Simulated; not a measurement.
# From PBE to G0W0: Zn3Sb4O6F6 (I-43m), part 2 of 3

Aim: the quasiparticle gap of Zn3Sb4O6F6 (I-43m), starting from PBE.

PBE, then G0W0 on it, plane waves, PAW. Known limits of the many-body steps: finite bands, screening cutoff and k mesh; no spin-orbit coupling in G0W0; d shells not analysed.

So far: The starting structure; Relaxation.

**3. Bands along the symmetry lines**

Level of this step: DFT, PBE, plane waves, PAW; PAW set soft_1.

Levels along a band path and on the mesh show where this functional puts the band edges.

input.yaml reads:

```yaml
crystal:
  lattice:
    - [-4.06455, 4.06455, 4.06455]
    - [4.06455, -4.06455, 4.06455]
    - [4.06455, 4.06455, -4.06455]
  atoms:
    - { symbol: Zn, position: [0.0, 0.5, 0.5] }
    - { symbol: Zn, position: [0.5, 0.0, 0.5] }
    - { symbol: Zn, position: [0.5, 0.5, 0.0] }
    - { symbol: Sb, position: [0.3263421628, 0.0, 0.0] }
    - { symbol: Sb, position: [0.0, 0.0, 0.3263421628] }
    - { symbol: Sb, position: [0.0, 0.3263421628, 0.0] }
    - { symbol: Sb, position: [0.6736578372, 0.6736578372, 0.6736578372] }
    - { symbol: O, position: [0.0, 0.7488176488, 0.7488176488] }
    - { symbol: O, position: [0.2511823512, 0.0, 0.2511823512] }
    - { symbol: O, position: [0.0, 0.2511823512, 0.2511823512] }
    - { symbol: O, position: [0.7488176488, 0.0, 0.7488176488] }
    - { symbol: O, position: [0.2511823512, 0.2511823512, 0.0] }
    - { symbol: O, position: [0.7488176488, 0.7488176488, 0.0] }
    - { symbol: F, position: [0.25, 0.75, 0.5] }
    - { symbol: F, position: [0.75, 0.25, 0.5] }
    - { symbol: F, position: [0.5, 0.25, 0.75] }
    - { symbol: F, position: [0.5, 0.75, 0.25] }
    - { symbol: F, position: [0.75, 0.5, 0.25] }
    - { symbol: F, position: [0.25, 0.5, 0.75] }
kpoints:
  mp_grid: { grid: [4, 4, 4] }
  band_path:
    path:
      - [[0.0, 0.0, 0.0], [0.5, -0.5, 0.5], [0.0, 0.0, 0.5], [0.0, 0.0, 0.0], [0.25, 0.25, 0.25], [0.5, -0.5, 0.5]]
      - [[0.25, 0.25, 0.25], [0.0, 0.0, 0.5]]
    npoints: 10
hamiltonian:
  xc: pbe
  pseudopotentials: { kind: paw, paw: { folder: soft_1 } }
scf:
  occupations: { method: fermi_dirac, width: 0.02 }
  n_extra_bands: 10
output:
  eigenvalues: true
  forces: true
  stress: true
  write_density: true
  write_potential: true
  elf: true
  volumetric_format: npy
```

The run is started by

```
$ dft run input.yaml --threads 2 --pin off --max-ram 92160MiB --backend cuda --events-out ev --progress --plain --runs-dir out --devices 1 --max-vram 13GiB
```

Numbers of over 12 decimals in the logs are rounded to 6 here.

Log:

```text
[...]
GPUs: using 1 of 1 available (devices: 1).
[...]
GPU FFT provider: cuFFT
GPU libraries: cuBLAS 13.8.2, cuFFT 12.4.0, cuSOLVER 12.3.4
Crystal: 19 atoms, lattice volume = 268.595 Å³
Basis set: ecut = 420 eV, 5281 PW (Γ), exchange–correlation on 96×96×96 points (8 copies of the dense FFT grid, shifted against one another)
Bands: 97, of which v1, the nominal top of the filled ones, is band 87 counted from 1 (86 counted from 0)
Symmetry: 24 space group operations
[...]
k-points: 8 of 64 (time reversal used)
[...]
GPU buffer pool allocated for 110592 grid points (all kernels)
[...]
SCF iter   1: F=—  HF=-44169.887299 eV  |F-HF|=—  |Δ(HF+E_count)|=         —  Δρ=1.78e-1  dr2=7.50e1  ethr=3.10e-3  ⟨swp⟩=5.2  Hψ=3183  notcnv=0
[...]
SCF iter  12: F=-44152.187134 eV  HF=-44152.187134 eV  |F-HF|=2.81e-8  |Δ(HF+E_count)|=   1.76e-7  Δρ=2.96e-6  dr2=3.15e-8  ethr=5.75e-11  ⟨swp⟩=19.0  Hψ=10078  notcnv=0
SCF 1 converged in 12 iterations: F = -44152.187134 eV  dr2 = 3.15e-8
[...]
NSCF: frozen V_eff on 62 k-points
SCF converged after 12 iterations
Free energy (F): -44152.187134 eV
[...]
Internal energy: -44152.187134 eV  (E = F + TS)
E sigma→0 (E₀):  -44152.187134 eV
Fermi energy:    7.717915 eV
[...]
--- Forces (eV/Å), atoms counted from 1 ---
  atom   1  Zn    -0.00000000    -0.00000000     0.00000000
  atom   2  Zn    -0.00000000    -0.00000000    -0.00000000
  atom   3  Zn    -0.00000000    -0.00000000     0.00000000
  atom   4  Sb    -0.00130346     0.00130346     0.00130346
  atom   5  Sb     0.00130346     0.00130346    -0.00130346
  atom   6  Sb     0.00130346    -0.00130346     0.00130346
  atom   7  Sb    -0.00130346    -0.00130346    -0.00130346
  atom   8  O     -0.00005264    -0.00000000     0.00000000
  atom   9  O     -0.00000000     0.00005264     0.00000000
  atom  10  O      0.00005264     0.00000000     0.00000000
  atom  11  O      0.00000000    -0.00005264     0.00000000
  atom  12  O      0.00000000     0.00000000     0.00005264
  atom  13  O      0.00000000    -0.00000000    -0.00005264
  atom  14  F      0.00000000     0.00000000    -0.00000000
  atom  15  F      0.00000000    -0.00000000    -0.00000000
  atom  16  F      0.00000000    -0.00000000     0.00000000
  atom  17  F      0.00000000    -0.00000000     0.00000000
  atom  18  F     -0.00000000     0.00000000    -0.00000000
  atom  19  F     -0.00000000     0.00000000    -0.00000000
  max |Σ_I F_I| component: 3.24e-17 eV/Å
--- Stress (GPa, compression-positive) ---
        5.254647      -0.000000      -0.000000
       -0.000000       5.254647      -0.000000
       -0.000000      -0.000000       5.254647
  P = ⅓ Tr σ = 5.2546 GPa (52.546 kbar)
--- Band table (eV; the first three rows and the last of 8) ---
  k-point 0: bands = [... 83 lower, 5.6341, 6.1510, 6.3054, 6.3054, 10.3950, 10.3950, 11.0756, 11.0756, ... 6 higher]
  k-point 1: bands = [... 83 lower, 5.6921, 5.9148, 6.1326, 6.1797, 10.2466, 10.3600, 10.8741, 10.9945, ... 6 higher]
  k-point 2: bands = [... 83 lower, 5.6199, 5.6899, 5.7229, 6.0595, 10.0486, 10.3421, 10.6867, 10.9952, ... 6 higher]
  k-point 7: bands = [... 83 lower, 5.7889, 5.7889, 6.2542, 6.2542, 9.1249, 9.1249, 11.3702, 11.5182, ... 6 higher]
```

Wall time 6.1 s (1 × NVIDIA H100 80GB HBM3 (shared by 6 runs) with 2 threads of AMD EPYC 7R13 (Zen 3), shared host); peak memory 1.1 GiB.

This step gave:

- pressure: 5.255 GPa
- filled bands: 87
- gap: 2.820 eV
- valence top at: Γ
- conduction bottom at: H
- least direct gap: 2.871 eV

Over mesh and path the gap is 2.820 eV, from k = Γ to k = (0.500, -0.500, 0.500). The least direct gap found is 2.871 eV, at k = (0.500, -0.500, 0.500). The pressure in this cell is 5 GPa; the cell is kept.

The electronic bands at the labelled points (eV, zero at the top of the highest nominally filled band):

| point | band 84 | band 85 | band 86 | band 87 | band 88 | band 89 | band 90 | band 91 |
| --- | --- | --- | --- | --- | --- | --- | --- | --- |
| Γ | -0.67 | -0.15 | 0.00 | 0.00 | 4.09 | 4.09 | 4.77 | 4.77 |
| halfway | -0.57 | -0.57 | -0.34 | -0.05 | 3.55 | 3.62 | 4.80 | 4.81 |
| H | -0.52 | -0.52 | -0.05 | -0.05 | 2.82 | 2.82 | 5.06 | 5.21 |
| halfway | -0.60 | -0.54 | -0.36 | -0.17 | 3.24 | 3.30 | 4.69 | 4.92 |
| N | -0.69 | -0.62 | -0.58 | -0.25 | 3.74 | 4.04 | 4.38 | 4.69 |
| halfway | -0.61 | -0.39 | -0.17 | -0.13 | 3.94 | 4.05 | 4.57 | 4.69 |
| Γ | -0.67 | -0.15 | 0.00 | 0.00 | 4.09 | 4.09 | 4.77 | 4.77 |
| halfway | -0.68 | -0.46 | -0.22 | -0.22 | 4.03 | 4.03 | 4.54 | 4.54 |
| P | -0.93 | -0.52 | -0.52 | -0.52 | 4.21 | 4.21 | 4.29 | 4.29 |
| halfway | -0.64 | -0.55 | -0.35 | -0.35 | 3.45 | 3.45 | 4.51 | 4.96 |
| H | -0.52 | -0.52 | -0.05 | -0.05 | 2.82 | 2.82 | 5.06 | 5.21 |
| jump to P | -0.93 | -0.52 | -0.52 | -0.52 | 4.21 | 4.21 | 4.29 | 4.29 |
| halfway | -0.81 | -0.59 | -0.54 | -0.34 | 3.90 | 4.12 | 4.30 | 4.53 |
| N | -0.69 | -0.62 | -0.58 | -0.25 | 3.74 | 4.04 | 4.38 | 4.69 |

ELF in the ac plane of the conventional cell at fractional y = 0.000, with atoms of Zn and O and F within 0.2 Å of it. It is the smooth field of the valence electrons, not physical close to the nuclei.

Ten even steps from '_' (0.00) to '@' (0.80), each cell a mean:
```
____::##@@%%%%@@++..______..::%%@@##@@%%==..__
..__..==%%@@@@%%--....__....::**@@@@@@**::__..
++--..::==****==......::....__::++**++--..::==
@@%%==::..::::..__--**####++..__..::::..--**%%
%%@@##--....____::##@@@@@@%%==____....::++@@@@
++@@%%==....____--%%@@##%%@@**..____..::**@@##
%%@@##--________::##@@@@@@@@==________..++@@@@
@@##==..__....____--**####++..____..____::**%%
--::....--++++--__....::::..__..==**==..__::::
__....::##@@@@##::....__......++@@@@%%++......
____..==@@%%@@@@==..______..::##@@%%@@##....__
____..==@@####@@==..________::##@@##@@##::____
____..--%%@@@@%%--..______....**@@@@@@**....__
........++%%%%++..............--##%%##--......
++==::__..::--..__..--====::____::--::__..--++
@@@@**::________..++%%@@@@##--________..==%%@@
**@@%%--..______--%%@@##@@@@++..______::**@@%%
**@@%%--....____::%%@@##%%@@++..__....::**@@%%
@@@@**::......__..++%%@@@@##--____......==%%@@
##**--..::----::__..--====::....--==--::::==##
::....--**%%%%**::............==##%%##==....::
____..**@@@@@@@@==..______..::##@@@@@@%%--____
____::##@@****@@++..________--@@%%++%%@@++..__
```
Columns run along a (8.1 Å), rows up along c (8.1 Å), edges of the conventional cell, whose origin can differ from the input's. Atoms in or near the plane, at fractional coordinates: Zn at (0.50, 0.00), Zn at (0.50, 0.50), Zn at (0.00, 0.50), O at (0.75, 0.00), O at (0.25, 0.00), O at (0.00, 0.25), O at (0.00, 0.75), F at (0.50, 0.25), F at (0.50, 0.75), F at (0.75, 0.50), F at (0.25, 0.50).

Valence density in the ac plane of the conventional cell at fractional y = 0.000, with atoms of Zn and O and F within 0.2 Å of it. It is the smooth field of the valence electrons, not physical close to the nuclei.

Ten steps, logarithmic in the rise over the least value, from '_' (0 e/Å³) to '@' (34 e/Å³), each cell a mean:
```
______..==****==::::++%%##--..--++**++::..____
______..::----::....::==--......--==--..______
..______......______......______........____..
--::..____________..::----..____________....::
++==::____________..==**++--..__________..--++
**++::____________::++####==..__________..==**
++==::____________..==**++--____________..--++
--::..______________::----..______________..--
::..______....______......________....____....
==::....::----::....::==--..__..--==--..__..--
%%++::::==****==..::++%%##--..--++##++--..--##
@@**::::++####++::::**@@%%==..--**##**--..==%%
**==....--++++--....==**++::..::==++==::..::++
::..____..::::..____..::::..____..::....__..::
::..________________..::....______________..::
==--..____________..--++==::______________::==
**++::____________::++##**--..__________..--**
**++::..__________::++##**--..__________..--**
==--..____________..--++==::____________..::==
::....____..________..::::..______________....
______....::::..____..::::..__..::::::..______
______..--++++--....==**++::..::==++==::______
______::==****==::::**@@%%==::--++**++--..____
```
Columns run along a (8.1 Å), rows up along c (8.1 Å), edges of the conventional cell, whose origin can differ from the input's. Atoms in or near the plane, at fractional coordinates: Zn at (0.50, 0.00), Zn at (0.50, 0.50), Zn at (0.00, 0.50), O at (0.75, 0.00), O at (0.25, 0.00), O at (0.00, 0.25), O at (0.00, 0.75), F at (0.50, 0.25), F at (0.50, 0.75), F at (0.75, 0.50), F at (0.25, 0.50).

(Part 2 of 3 ends here.)

[Paths, hosts, dates, memory and timing lines, banners, echoed tables and standing remarks are left out of the program output.]

[Logs are printed without paths, hosts, clocks, repeated set-up lines and the standing remarks that a program may print on its own settings, such as how far it seeks lower states.]

[Runs of the session that timed out or met a known fault of the program may be left out.]

[Cells called generated may have been cut or substituted from an entry of the Crystallography Open Database or the Materials Project.]

[Hosts, paths, dates, database ids (printed as entryN), source tags and the programs' standing remarks are cut or masked in the printed files.]

[Where an RPA ε∞ is given, it is that of the G0W0 mesh and is not shown converged in it. Names of k-points follow the symmetry that the program found, which can be lower than the space group named. Band edges on a path are those of the sampled points; other points can move an edge, and change direct to indirect where valleys lie close.]

[Hybrid gaps are those of their k-mesh and are not shown converged in it.]
